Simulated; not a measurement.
# Squeezing and shearing antifluorite-type Na2S, size series (96 atoms), part 2 of 3

How stiff is antifluorite-type Na2S, size series (96 atoms), and how do its levels respond to strain?

Kohn-Sham DFT, PBE, PAW (set soft_2), plane waves.

The cell: 32 S and 64 Na. The Brillouin zone is sampled at Γ only.

So far. Step 2 (Single point at the start): The r.m.s. force at the start is 0.11 eV/Å. Step 3 (Cell and atoms relaxed): The relaxation converged after 3 steps, with a largest force component of 0.0037 eV/Å.

### 4. Single point at the relaxed geometry

One more single point at the end of the walk gives the fuller output and checks the residual forces.

File input.yaml:

```yaml
crystal:
  lattice:
    - [13.13751, 0.00136, -0.00057]
    - [0.00136, 13.13703, 0.00014]
    - [-0.00057, 0.00014, 13.13691]
  atoms:
    - { symbol: S, position: [0.00028, 0.00052, 5.0e-05] }
    - { symbol: Na, position: [0.12527, 0.12546, 0.12505] }
    - { symbol: Na, position: [0.37512, 0.37546, 0.37523] }
    - { symbol: S, position: [0.00023, 0.25043, 0.25014] }
    - { symbol: Na, position: [0.12507, 0.37534, 0.37513] }
    - { symbol: Na, position: [0.37524, 0.1256, 0.12499] }
    [... 84 atom lines left out ...]
    - { symbol: S, position: [0.75027, 0.50066, 0.7502] }
    - { symbol: Na, position: [0.87535, 0.62571, 0.87513] }
    - { symbol: Na, position: [0.62519, 0.87564, 0.62507] }
    - { symbol: S, position: [0.75017, 0.7506, 0.50011] }
    - { symbol: Na, position: [0.87519, 0.87554, 0.62498] }
    - { symbol: Na, position: [0.6253, 0.62576, 0.87513] }
kpoints:
  mp_grid: { grid: [1, 1, 1] }
hamiltonian:
  xc: pbe
scf:
  occupations: { method: fixed }
output:
  forces: true
  stress: true
  populations: true
  dos:
    method: { smearing: { sigma: 0.08 } }
    de: 0.1
    projected: { site_lists: { Na: [Na], S: [S] } }
  eigenvalues: true
  write_density: true
  write_potential: true
  volumetric_format: npy
```

Command:

```bash
> dft run input.yaml --threads 4 --pin off --max-ram 8192MiB --backend cpu --events-out ev --progress --plain --runs-dir out
```

Numbers of over 12 decimals in the logs are rounded to 6 here.

Log:

```text
[...]
Crystal: 96 atoms, lattice volume = 2267.271 Å³
Basis set: ecut = 420 eV, 44083 PW (Γ), exchange–correlation on 180×180×180 points (8 copies of the dense FFT grid, shifted against one another)
Bands: 480, of which v1, the nominal top of the filled ones, is band 384 counted from 1 (383 counted from 0)
Symmetry: 1 space group operations
[...]
k-points: 1
[...]
SCF iter   1: F=—  HF=-124100.460248 eV  |F-HF|=—  |Δ(HF+E_count)|=         —  Δρ=6.56e-4  dr2=2.14e-2  ethr=1.77e-3  ⟨swp⟩=4.0  Hψ=1404  notcnv=0  defer=92
[...]
SCF iter   6: F=-124100.415586 eV  HF=-124100.415585 eV  |F-HF|=4.13e-7  |Δ(HF+E_count)|=   1.02e-5  Δρ=1.60e-6  dr2=6.76e-8  ethr=1.30e-11  ⟨swp⟩=19.0  Hψ=4581  notcnv=0
SCF 1 converged in 6 iterations: F = -124100.415586 eV  dr2 = 6.76e-8
[...]
SCF converged after 6 iterations
Free energy (F): -124100.415586 eV
[...]
Internal energy: -124100.415586 eV  (E = F + TS)
E sigma→0 (E₀):  -124100.415586 eV
Fermi energy:    1.964037 eV
[...]
--- Forces (eV/Å), atoms counted from 1 ---
  atom   1  S     -0.00062870     0.00036651    -0.00003526
  atom   2  Na    -0.00060423     0.00134617     0.00043338
  atom   3  Na     0.00195263     0.00164256    -0.00190302
  atom   4  S     -0.00035718     0.00119450     0.00072691
  atom   5  Na     0.00192594     0.00179354    -0.00049539
  atom   6  Na     0.00098902     0.00042555     0.00165899
  atom   7  S      0.00075801     0.00031350     0.00037978
  atom   8  Na     0.00063679     0.00158352     0.00138629
  atom   9  Na    -0.00025277     0.00003096     0.00059024
  atom  10  S     -0.00062189     0.00094686    -0.00166083
  atom  11  Na     0.00270263    -0.00126640     0.00163371
  atom  12  Na     0.00038912     0.00298843     0.00017805
  atom  13  S      0.00026682    -0.00069999     0.00101935
  atom  14  Na     0.00194775     0.00027986    -0.00016390
[...]
atom  95  Na     0.00114361     0.00011048     0.00076226
  atom  96  Na     0.00019430    -0.00103542     0.00114960
  max |Σ_I F_I| component: 1.28e-6 eV/Å
--- Stress (GPa, compression-positive) ---
       -0.001891      -0.003981       0.001704
       -0.003981      -0.000432      -0.000408
        0.001704      -0.000408      -0.000017
  P = ⅓ Tr σ = -0.0008 GPa (-0.008 kbar)
--- Band table (eV) ---
[...]
--- Löwdin populations: 96 sites ---
  site symbol       q [e]
     0      S      7.1832
     1     Na      8.3633
     2     Na      8.3633
[...]
95     Na      8.3634
  spilling = 0.003754 (of n_electrons = 768.000000)
```

Wall time 35 s (4 threads of Arm Neoverse V2, shared host); peak memory 2.9 GiB.

The run gave:

- free energy: -124100.4156 eV
- free energy per atom: -1292.7127 eV/atom
- SCF cycles: 6
- pressure: -0.0007801 GPa
- r.m.s. force component: 0.00116 eV/Å
- longest force: 0.00429 eV/Å
- Fermi energy: 1.964 eV
- gap (highest filled to lowest empty level): 2.444 eV
- spilling of the projection: 0.003754

Löwdin charges by element (they lack the spilled electrons, 0.030 e an atom on average):

```tsv
element	coordination	atoms	mean charge (e)	spread	least	most
Na	all	64	0.637	0	0.637	0.637
S	all	32	-1.18	0	-1.18	-1.18
```

Density of states as counts of states in windows of 1 eV (from the Fermi level), total and the larger projections:

```tsv
from (eV)	to (eV)	total	S p	Na s	S s
-10	-9	56.2	0.0	5.0	50.9
-9	-2	0.0	0.0	0.0	0.0
-2	-1	56.8	43.9	11.7	0.6
-1	0	132.5	124.6	5.1	0.3
0	1	2.6	2.6	0.0	0.0
1	2	0.0	0.0	0.0	0.0
2	3	2.0	0.0	1.4	0.6
3	4	10.8	1.0	2.6	0.6
4	5	27.4	1.9	10.9	1.9
```

The curve was stored every 0.10 eV, coarse against its broadening of 0.08 eV, so these counts are rough.

With fixed occupations the program's Fermi level is the highest filled level; weight inside the gap is the broadening of levels at its edges.

Between -26 and -10 eV lie 392 more states.

The stored curve holds about 640 of the 768 electrons; the rest, give or take the few that broadening carries across the Fermi level, lie in deeper levels below its range.

The levels nearest the highest filled one (over half full), pooled over k-points and spins:

```tsv
level less the highest filled one (eV)	occupation
-0.132	2
-0.132	2
-0.132	2
-5.0e-4	2
-2.0e-4	2
0	2
2.44	0
3.84	0
3.84	0
3.84	0
4.03	0
4.03	0
```

Valence density in the ac plane at fractional y = 0.125, with atoms of Na within 0.2 Å of it. It is the smooth field of the valence electrons, not physical close to the nuclei.

Values in units of 1e0 e/Å³, 13 rows by 16 columns, each cell a mean:
```
0.1 0.2 0.3 0.1 0.1 0.2 0.2 0.1 0.1 0.2 0.3 0.1 0.1 0.2 0.3 0.1
0.0 4.3 7.6 0.1 0.0 4.4 7.6 0.1 0.0 4.3 7.7 0.1 0.0 4.4 7.6 0.1
0.1 0.2 0.4 0.1 0.1 0.2 0.4 0.1 0.1 0.2 0.4 0.1 0.1 0.2 0.4 0.1
0.1 0.1 0.1 0.1 0.1 0.1 0.1 0.1 0.1 0.1 0.1 0.1 0.1 0.1 0.1 0.1
0.0 3.7 6.3 0.1 0.0 3.7 6.3 0.1 0.0 3.6 6.3 0.1 0.0 3.7 6.3 0.1
0.1 1.0 1.8 0.1 0.1 1.1 1.8 0.1 0.1 1.0 1.8 0.1 0.1 1.1 1.8 0.1
0.1 0.0 0.0 0.1 0.1 0.0 0.0 0.1 0.1 0.0 0.0 0.1 0.1 0.0 0.0 0.1
0.0 2.2 3.8 0.1 0.0 2.2 3.8 0.1 0.0 2.2 3.8 0.1 0.0 2.2 3.8 0.1
0.0 2.5 4.4 0.1 0.0 2.5 4.4 0.1 0.0 2.5 4.4 0.1 0.0 2.5 4.3 0.1
0.1 0.0 0.0 0.1 0.1 0.0 0.0 0.1 0.1 0.0 0.0 0.1 0.1 0.0 0.0 0.1
0.1 0.8 1.4 0.1 0.1 0.8 1.4 0.1 0.1 0.8 1.4 0.1 0.1 0.8 1.4 0.1
0.0 3.9 6.8 0.1 0.0 3.9 6.8 0.1 0.0 3.9 6.8 0.1 0.0 3.9 6.8 0.1
0.1 0.1 0.1 0.1 0.1 0.1 0.1 0.1 0.1 0.1 0.1 0.1 0.1 0.1 0.1 0.1
```
Columns run along a (13.1 Å), rows up along c (13.1 Å). Atoms in or near the plane, at fractional coordinates: Na at (0.13, 0.13), Na at (0.38, 0.12), Na at (0.38, 0.37), Na at (0.13, 0.38), Na at (0.13, 0.63), Na at (0.38, 0.63), Na at (0.38, 0.87), Na at (0.13, 0.88), Na at (0.63, 0.13), Na at (0.88, 0.13), Na at (0.88, 0.38), Na at (0.63, 0.37), Na at (0.63, 0.63), Na at (0.88, 0.63) and more.

Electrostatic potential energy in the ac plane at fractional y = 0.125, with atoms of Na within 0.2 Å of it. With pseudopotentials it is smooth inside the atoms' cores, unlike the true potential.

Values in eV, 13 rows by 16 columns, each cell a mean:
```
  6   2   0   5   6   2   0   5   6   2   0   5   6   2   0   5
  4 -25 -39   2   4 -25 -39   2   4 -25 -39   2   4 -25 -39   2
  6   1  -1   5   6   1  -1   5   6   1  -1   5   6   1  -1   5
  6   4   4   6   6   4   3   6   6   4   4   6   6   4   3   6
  4 -21 -32   2   4 -21 -32   3   4 -21 -32   2   4 -21 -32   3
  5  -6 -11   4   5  -6 -11   4   5  -6 -11   4   5  -6 -11   4
  7   5   5   6   7   5   5   6   7   5   5   6   7   5   5   6
  5 -13 -20   3   5 -13 -20   3   5 -13 -20   3   5 -13 -20   3
  5 -14 -23   3   5 -15 -23   3   5 -15 -23   3   5 -15 -23   3
  7   5   4   6   7   5   4   6   7   5   4   6   7   5   4   6
  5  -4  -9   4   5  -4  -9   4   5  -4  -9   4   5  -4  -9   4
  4 -22 -34   2   4 -22 -34   2   4 -22 -34   2   4 -22 -34   2
  6   4   3   6   6   4   3   6   6   4   3   6   6   4   3   6
```
Columns run along a (13.1 Å; values clipped at the 3rd and 97th percentile), rows up along c (13.1 Å). Atoms in or near the plane, at fractional coordinates: Na at (0.13, 0.13), Na at (0.38, 0.12), Na at (0.38, 0.37), Na at (0.13, 0.38), Na at (0.13, 0.63), Na at (0.38, 0.63), Na at (0.38, 0.87), Na at (0.13, 0.88), Na at (0.63, 0.13), Na at (0.88, 0.13), Na at (0.88, 0.38), Na at (0.63, 0.37), Na at (0.63, 0.63), Na at (0.88, 0.63) and more.

Filled and empty levels are parted by 2.44 eV at Γ alone; the mesh holds the band edges only if they fold onto it, so the gap at this level can be narrower or closed, while semilocal functionals tend to narrow gaps against experiment. Mean Löwdin charges: Na +0.64, S -1.18 e (they miss 0.38 % of the electrons, so they add up to more than the cell's charge). The largest share in the top eV of filled states is S p (96 % of the projected weight), and in the lowest eV of empty states Na s (72 % of the projected weight).

### 5. Volume -3 %

The relaxed cell is scaled evenly and the atoms are relaxed again; the stress at the end gives one point of P(V).

input.yaml, the sections that differ from step 4:

```yaml
crystal:
  lattice:
    - [13.0048, 0.00135, -0.00056]
    - [0.00135, 13.00432, 0.00014]
    - [-0.00056, 0.00014, 13.0042]
  atoms:
    [... the 96 atom lines of step 4 ...]
output:
  forces: true
  eigenvalues: true
  stress: true
relax:
  f_tol: 0.05
  max_steps: 70
# kpoints, hamiltonian, scf: as in step 4
```

Log:

```text
Warning: output.stress: scf.convergence.dr2_threshold = 1e-7 eV (the SCF's general default) is looser than the 9.6e-9 eV advised for a printed stress (1e-10 eV for each atom of the cell: 96). What an SCF threshold leaves in a stress goes as its square root, and in the free energy as the threshold itself, and one threshold admits the most on a small cell: [...]
[...]
Crystal: 96 atoms, lattice volume = 2199.252 Å³
Basis set: ecut = 420 eV, 43003 PW (Γ), exchange–correlation on 180×180×180 points (8 copies of the dense FFT grid, shifted against one another)
Bands: 480, of which v1, the nominal top of the filled ones, is band 384 counted from 1 (383 counted from 0)
Symmetry: 1 space group operations
[...]
k-points: 1
[...]
SCF iter   1: F=—  HF=-124100.274988 eV  |F-HF|=—  |Δ(HF+E_count)|=         —  Δρ=7.67e-4  dr2=2.81e-2  ethr=1.77e-3  ⟨swp⟩=4.0  Hψ=1404  notcnv=0  defer=92
[...]
SCF iter   6: F=-124100.227624 eV  HF=-124100.227624 eV  |F-HF|=3.53e-7  |Δ(HF+E_count)|=   9.27e-6  Δρ=1.80e-6  dr2=8.19e-8  ethr=3.71e-10  ⟨swp⟩=3.0  Hψ=1607  notcnv=0
SCF 1 converged in 6 iterations: F = -124100.227624 eV  dr2 = 8.19e-8
[...]
relax step   1: F+E_penalty+E_count = -124100.22762394 eV  Δ(F+E_penalty+E_count) = +0.000e0 eV  max|allowed force component| = 3.929e-3 eV/Å  Δτ_max = 0.0000 Å  (6 SCF iters, dr2 threshold 6.25e-5 eV, accepted)
[...]
SCF iter   3: F=-124100.227624 eV  HF=-124100.227624 eV  |F-HF|=5.35e-8  |Δ(HF+E_count)|=   1.58e-7  Δρ=5.47e-7  dr2=1.28e-8  ethr=5.35e-12  ⟨swp⟩=2.0  Hψ=1125  notcnv=0
SCF 2 converged in 3 iterations: F = -124100.227624 eV  dr2 = 1.28e-8
relax step   2: F+E_penalty+E_count = -124100.22762401 eV  Δ(F+E_penalty+E_count) = -6.874e-8 eV  max|allowed force component| = 3.928e-3 eV/Å  Δτ_max = 0.0000 Å  (3 SCF iters, accepted)
SCF converged after 3 iterations
Free energy (F): -124100.227624 eV
[...]
Internal energy: -124100.227624 eV  (E = F + TS)
E sigma→0 (E₀):  -124100.227624 eV
Fermi energy:    2.149683 eV
[...]
--- Forces (eV/Å), atoms counted from 1 ---
  atom   1  S     -0.00070863     0.00029445    -0.00003346
  atom   2  Na    -0.00067647     0.00157668     0.00036885
  atom   3  Na     0.00236052     0.00173174    -0.00191283
  atom   4  S     -0.00040399     0.00114450     0.00087489
  atom   5  Na     0.00203933     0.00218243    -0.00063397
  atom   6  Na     0.00104498     0.00023782     0.00201243
  atom   7  S      0.00076117     0.00027459     0.00034223
  atom   8  Na     0.00056903     0.00180769     0.00139494
  atom   9  Na    -0.00024620     0.00000904     0.00077719
  atom  10  S     -0.00067701     0.00100963    -0.00191283
  atom  11  Na     0.00287977    -0.00129215     0.00153824
  atom  12  Na     0.00057315     0.00326059     0.00029320
  atom  13  S      0.00024419    -0.00098209     0.00112885
  atom  14  Na     0.00195913     0.00023584    -0.00027034
[...]
atom  95  Na     0.00124190     0.00010027     0.00100060
  atom  96  Na     0.00006994    -0.00113363     0.00117879
  max |Σ_I F_I| component: 1.79e-5 eV/Å
--- Stress (GPa, compression-positive) ---
        0.910803      -0.004338       0.001859
       -0.004338       0.912241      -0.000492
        0.001859      -0.000492       0.912605
  P = ⅓ Tr σ = 0.9119 GPa (9.119 kbar)
--- Band table (eV) ---
[...]
--- Relaxed structure (2 steps of the walk, 2 accepted, 0 SCFs on fresh bases) ---
  F+E_penalty+E_count = -124100.22762401 eV   max|allowed force component| = 3.928e-3 eV/Å
  atoms:
    - { symbol: S, position: [0.00028, 0.00052, 5.0e-5] }
    - { symbol: Na, position: [0.12527, 0.12546, 0.12505] }
    - { symbol: Na, position: [0.37512, 0.375460, 0.375230] }
    - { symbol: S, position: [0.00023, 0.25043, 0.25014] }
[...]
- { symbol: Na, position: [0.625300, 0.62576, 0.87513] }
```

The job ended after 55 s (4 threads; peak memory 2.8 GiB; 3.5 min of CPU time).

The program notes that the SCF threshold is loose for the stress.

The relaxation converged after 2 steps, 0 eV below its start, with a largest force component of 0.0039 eV/Å.

Volume -3 %: the energy stands 0.188 eV above that of the reference, at a pressure of 0.912 GPa.

### 6. Volume +3 %

The relaxed cell is scaled to another volume.

Input and log are left out; they have the form of those shown for this kind of step.

Elapsed: 55 s, on 4 threads of Arm Neoverse V2, shared host; peak memory 3 GiB; 3.6 min of CPU time.

The relaxation converged after 2 steps, 1.0e-6 eV below its start, with a largest force component of 0.0034 eV/Å.

Volume +3 %: the energy stands 0.170 eV above that of the reference, at a pressure of -0.781 GPa.

### 7. Volume -6 %

The relaxed cell is scaled to another volume.

Input and log are left out; they have the form of those shown for this kind of step.

Elapsed: 45 s, on 4 threads of Arm Neoverse V2, shared host; peak memory 2.8 GiB.

The relaxation converged after 2 steps, 0 eV below its start, with a largest force component of 0.0043 eV/Å.

Volume -6 %: the energy stands 0.796 eV above that of the reference, at a pressure of 1.98 GPa.

### 8. Volume +6 %

The relaxed cell is scaled to another volume.

Input and log are left out; they have the form of those shown for this kind of step.

It took 55 s on 4 threads of Arm Neoverse V2, shared host; peak memory 3.1 GiB.

The relaxation converged after 2 steps, 0 eV below its start, with a largest force component of 0.0031 eV/Å.

Volume +6 %: the energy stands 0.647 eV above that of the reference, at a pressure of -1.45 GPa.

### 9. Volume -10 %

The relaxed cell is scaled to another volume.

Input and log are left out; they have the form of those shown for this kind of step.

It took 43 s on 4 threads of Arm Neoverse V2, shared host; peak memory 2.7 GiB; 2.8 min of CPU time.

The relaxation converged after 2 steps, 0 eV below its start, with a largest force component of 0.0050 eV/Å.

Volume -10 %: the energy stands 2.39 eV above that of the reference, at a pressure of 3.71 GPa.

### 10. Stretched by 1 % along x

The relaxed cell is strained along x alone, which gives the stiffness along x and its coupling to y and z.

input.yaml, the sections that differ from step 5:

```yaml
crystal:
  lattice:
    - [13.26889, 0.00136, -0.00057]
    - [0.00137, 13.13703, 0.00014]
    - [-0.00058, 0.00014, 13.13691]
  atoms:
    [... the 96 atom lines of step 4 ...]
# kpoints, hamiltonian, scf, output, relax: as in step 5
```

Log:

```text
[...]
Crystal: 96 atoms, lattice volume = 2289.945 Å³
Basis set: ecut = 420 eV, 44667 PW (Γ), exchange–correlation on 180×180×180 points (8 copies of the dense FFT grid, shifted against one another)
Bands: 480, of which v1, the nominal top of the filled ones, is band 384 counted from 1 (383 counted from 0)
Symmetry: 1 space group operations
[...]
k-points: 1
[...]
SCF iter   1: F=—  HF=-124100.421143 eV  |F-HF|=—  |Δ(HF+E_count)|=         —  Δρ=6.07e-4  dr2=1.83e-2  ethr=1.77e-3  ⟨swp⟩=4.0  Hψ=1404  notcnv=0  defer=92
[...]
SCF iter   5: F=—  HF=-124100.377497 eV  |F-HF|=—  |Δ(HF+E_count)|=   1.17e-4  Δρ=8.75e-6  dr2=2.50e-6  ethr=8.14e-9  ⟨swp⟩=17.0  Hψ=3192  notcnv=0
SCF iter   6: F=-124100.377508 eV  HF=-124100.377507 eV  |F-HF|=4.38e-7  |Δ(HF+E_count)|=   1.00e-5  Δρ=1.46e-6  dr2=6.33e-8  ethr=3.25e-10  ⟨swp⟩=3.0  Hψ=1451  notcnv=0
SCF 1 converged in 6 iterations: F = -124100.377508 eV  dr2 = 6.33e-8
[...]
relax step   1: F+E_penalty+E_count = -124100.37750773 eV  Δ(F+E_penalty+E_count) = +0.000e0 eV  max|allowed force component| = 3.548e-3 eV/Å  Δτ_max = 0.0000 Å  (6 SCF iters, dr2 threshold 6.25e-5 eV, accepted)
[...]
SCF iter   3: F=-124100.377508 eV  HF=-124100.377508 eV  |F-HF|=4.60e-8  |Δ(HF+E_count)|=   2.05e-7  Δρ=4.74e-7  dr2=8.92e-9  ethr=4.29e-12  ⟨swp⟩=2.0  Hψ=1162  notcnv=0
SCF 2 converged in 3 iterations: F = -124100.377508 eV  dr2 = 8.92e-9
relax step   2: F+E_penalty+E_count = -124100.37750781 eV  Δ(F+E_penalty+E_count) = -8.341e-8 eV  max|allowed force component| = 3.548e-3 eV/Å  Δτ_max = 0.0000 Å  (3 SCF iters, accepted)
SCF converged after 3 iterations
Free energy (F): -124100.377508 eV
[...]
Internal energy: -124100.377508 eV  (E = F + TS)
E sigma→0 (E₀):  -124100.377508 eV
Fermi energy:    1.910947 eV
[...]
Σ components = -124100.377508   (vs F -124100.377508, Δ=0.00e0)
--- Forces (eV/Å), atoms counted from 1 ---
  atom   1  S     -0.00060680     0.00036943    -0.00002593
  atom   2  Na    -0.00058160     0.00127403     0.00046092
  atom   3  Na     0.00185677     0.00161347    -0.00191706
  atom   4  S     -0.00034753     0.00120081     0.00067318
[...]
atom  96  Na     0.00020690    -0.00100374     0.00115671
  max |Σ_I F_I| component: 6.03e-6 eV/Å
--- Stress (GPa, compression-positive) ---
       -0.535562      -0.003754       0.001627
       -0.003754      -0.145845      -0.000417
        0.001627      -0.000417      -0.145494
  P = ⅓ Tr σ = -0.2756 GPa (-2.756 kbar)
--- Band table (eV) ---
[...]
--- Relaxed structure (2 steps of the walk, 2 accepted, 0 SCFs on fresh bases) ---
  F+E_penalty+E_count = -124100.37750781 eV   max|allowed force component| = 3.548e-3 eV/Å
  atoms:
    - { symbol: S, position: [0.00028, 0.00052, 5.000000000000001e-5] }
    - { symbol: Na, position: [0.12527, 0.12546, 0.12505] }
    - { symbol: Na, position: [0.37512, 0.375460, 0.375230] }
    - { symbol: S, position: [0.00023, 0.25043, 0.25014] }
[...]
- { symbol: Na, position: [0.6253, 0.62576, 0.875130] }
```

Wall time 56 s (4 threads); peak memory 2.9 GiB; 3.6 min of CPU time.

The relaxation converged after 2 steps, 0 eV below its start, with a largest force component of 0.0035 eV/Å.

Stretched by 1 % along x: the energy stands 0.0381 eV above that of the reference, at a pressure of -0.276 GPa.

(Continued in part 3 of 3.)

[Logs are printed without paths, hosts, clocks, repeated set-up lines and the standing remarks that a program may print on its own settings, such as how far it seeks lower states.]

[Hosts, paths, dates, database ids (printed as entryN), source tags and the programs' standing remarks are cut or masked in the printed files.]
